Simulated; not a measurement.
Computed results, one entry a study.

**Ir wire along [100], 16 atoms a period: bands along the axis**

The cell holds 16 atoms: 16 Ir. Cell: a = 12.605 Å, b = 12.605 Å, c = 3.677 Å, α = 90.0°, β = 90.0°, γ = 90.0°. Vacuum lies along a and b. The structure's axis is c.

* method: DFT PBE, plane waves, PAW; relaxation of a wire's period; PAW set soft_1 (and 1 further level or step)
* program: unnamed code
* settings of one run: cutoff 420 eV, 1×1×21 k-mesh, Fermi-Dirac occupations, smearing width 0.05 eV, PAW set soft 1
* cost: 2 runs, 2.8 min in all on 4 threads of Intel Xeon Platinum 8488C (Sapphire Rapids), shared host (the runs of this entry)
* notes: Values taken over the cell’s volume include its vacuum. Spin-orbit coupling is left out. Spin-orbit coupling is left out, which matters for the bands of heavy atoms.
* cell length, PBE: 3.677 Å
* ballistic conductance by band crossings, a lower bound, PBE: 18 G₀

Under PBE the cell's length is 3.68 Å, and the bands cross the Fermi level 18 times between Γ and Z, which gives a perfect wire at least 18 G₀ (opposite crossings within one step of the path cancel in such a count). No spin was allowed, though thin wires with open d shells can turn magnetic.

[Hosts, paths, dates, database ids (printed as entryN), source tags and the programs' standing remarks are cut or masked in the printed files.]
